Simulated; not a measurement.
# Lattice dynamics of ZnBr2 (model cell, started as rutile), part 3 of 3

Aim: the vibrations of ZnBr2 (model cell, started as rutile), their spectra, and whether the structure is stable.

DFT PBEsol, scalar-relativistic, plane waves, PAW.

So far. Step 3 (Tight relaxation): The largest force component left is 0.17 meV/Å and the pressure is 0.000 GPa, within the tolerances set. The cell now holds 25.15 Å³/atom. The relaxed cell has a = 6.378, c = 3.710 Å (conventional setting).

The structure was built from a prototype and need not be the compound's stable phase.

**4. Response at finite wavevector (continued)**

Optical modes at the zone centre, without and with the macroscopic field of the longitudinal modes; each column is sorted by frequency, so a row need not hold one and the same mode. Modes with and without the field, by row:

```
rank among optical modes  no field (cm⁻¹)  q along (1, 0, 0) (cm⁻¹)  q along (0, 0, 1) (cm⁻¹)
                       1            -46.1                     -46.1                     -46.1
                       2            -46.1                      -3.4                     -46.1
                       3             -3.4                        60                      -3.4
                       4               60                      76.8                        60
                       5             76.8                      81.8                      76.8
                       6             85.6                      85.6                      85.6
                       7             85.6                        88                      85.6
                       8               88                        88                        88
                       9               88                     107.3                        88
                      10            150.2                     150.2                     150.2
                      11              164                       164                     170.1
                      12            170.1                     170.1                     187.3
                      13            187.3                     187.3                     194.9
                      14            194.9                     194.9                     194.9
                      15            194.9                     215.2                       223
```

Born charge (rows field, columns displacement) (e), principal values of the symmetric part by kind of site:

```
atom  atoms with these values    low  middle   high   mean
 Zn1                        2   2.18    2.90   3.03   2.70
 Br3                        4  -2.00   -1.45  -0.60  -1.35
```

In full for Zn1:

```
2.61 0.42 0.00
0.42 2.61 0.00
0.00 0.00 2.90
```

High-frequency dielectric tensor:

```
4.94 0.00 0.00
0.00 4.94 0.00
0.00 0.00 5.18
```

Transverse modes; imaginary modes are left out. Lines of the infrared spectrum (strongest = 100):

```
position (cm⁻¹)  label  relative intensity
             60    B1u                 0.0
             77    A2g                 0.0
             86     Eu                 3.0
             88     Eg                 0.0
            150    A1g                 0.0
            164    A2u                 100
            170    B1u                 0.0
            187    B2g                 0.0
            195     Eu                  47
```

Activity x (w_L - w)^4 (n + 1)/w, 532 nm, 300 K; imaginary modes are left out; the tensors are static ones, while 532 nm light lies above the computed direct gap, where resonance would change the heights; modes without the macroscopic field alone. Raman lines, with heights relative to the strongest:

```
position (cm⁻¹)  label  relative intensity
             60    B1u                 0.0
             77    A2g                 0.0
             86     Eu                 0.0
             88     Eg                 4.7
            150    A1g                 100
            164    A2u                 0.0
            170    B1u                 0.0
            187    B2g                 2.5
            195     Eu                 0.0
```

Frequencies (cm⁻¹) solved at each irreducible wavevector; negative means imaginary. Frequencies by wavevector, by row:

```
q in reciprocal lattice units  star  mode 1  mode 2  mode 3  mode 4  mode 16  mode 17  mode 18
                        0 0 0     1   -46.1   -46.1    -3.4       0    187.3    194.9    194.9
                     0 0 -0.5     1     -51     -51      50      50    173.5    205.3    205.3
```

Symmetry leaves 2 wavevectors to solve. The lowest mode among them, the acoustic zeros apart, lies at q = (0, 0, -0.5) and is imaginary, 51.0i cm⁻¹, so the energy falls along it.

The log warns of the k mesh: “the force constants stand on the 4×4×6 k-mesh, whose period is 9.90 times the interband length at k = (0.0000, 0.0000, 0.0000), direct gap 1.788 eV, under 14: take them and everything formed from them as unconverged”.

**5. Outcome**

| Quantity | Value |
| --- | --- |
| space group after relaxation (within 0.01 Å) | P4_2/mnm |
| volume per atom | 25.1 Å³ |
| gap on the k-mesh | 1.79 eV |
| highest optical mode at the zone centre (no LO-TO term) | 195 cm⁻¹ |
| top of the zone-centre spectrum with the field | 223 cm⁻¹ |
| lowest optical zone-centre mode | -46.1 cm⁻¹ |
| mean high-frequency dielectric constant | 5.02 |
| largest Born charge (third of the trace) | 2.70 e |
| lowest mode on the q mesh (acoustic modes at Γ apart) | -51.0 cm⁻¹ |
| imaginary modes on the 1×1×2 q mesh | yes |

Modes are clearly imaginary (beyond 10i cm⁻¹) at 2 of the 2 irreducible wavevectors, most at q = (0, 0, -0.5) (51.0i cm⁻¹), so this structure is not a minimum of the energy. Without the field, the optical modes at Γ span -46 to 195 cm⁻¹ (negative means imaginary). With the macroscopic field of the longitudinal modes the top of the zone-centre spectrum lies at 223 cm⁻¹, against 195 cm⁻¹ without it. Among the real modes, the strongest infrared line is at 164 cm⁻¹. Averaged over orientations, the strongest Raman line at 532 nm and 300 K is at 150 cm⁻¹. The tensors are the static, non-resonant ones, while 532 nm light (2.33 eV) lies above the computed gap. With the field response the log warns that the k mesh is coarse for the force constants too, so the frequencies may not be converged. The q mesh is too sparse to interpolate, so only the solved wavevectors are given. The program warns that the interpolation holds no quadrupole term, so branches close to Γ can be off in this crystal. The starting cell was built on a prototype and not taken from a measurement, so the phase need not exist. These are harmonic frequencies at zero temperature: anharmonic shifts, linewidths and thermal expansion are left out.

Wall times in the study that this comes from, which may hold more runs than are used here (PBEsol, ZnBr2, cutoff 420 eV), all on 8 threads of Intel Xeon 6975P-C (Granite Rapids), shared host:

| run | atoms | k-mesh | q-mesh | runs | wall time |
| --- | --- | --- | --- | --- | --- |
| SCF | 6 | 4×4×4 | – | 1 | 1.8 s |
| cell relaxation | 6 | 4×4×6 | – | 5 | 4.1 to 43 s each |
| DFPT phonons and Raman tensors | 6 | 4×4×6 | 1×1×2 | 1 | 3.2 min |
| SCF | 12 | 4×4×4 | – | 19 | 3.5 to 4.8 s each |
| cell relaxation | 12 | 4×4×4 | – | 3 | 48 to 70 s each |
| SCF | 6 | 4×4×6 | – | 21 | 1.3 to 3.4 s each |
| DFPT phonons and Raman tensors | 6 | 4×4×6 | – | 3 | 3.3 to 5.4 min each |

[Logs are printed without paths, hosts, clocks, repeated set-up lines and the standing remarks that a program may print on its own settings, such as how far it seeks lower states.]

[Hosts, paths, dates, database ids (printed as entryN), source tags and the programs' standing remarks are cut or masked in the printed files.]
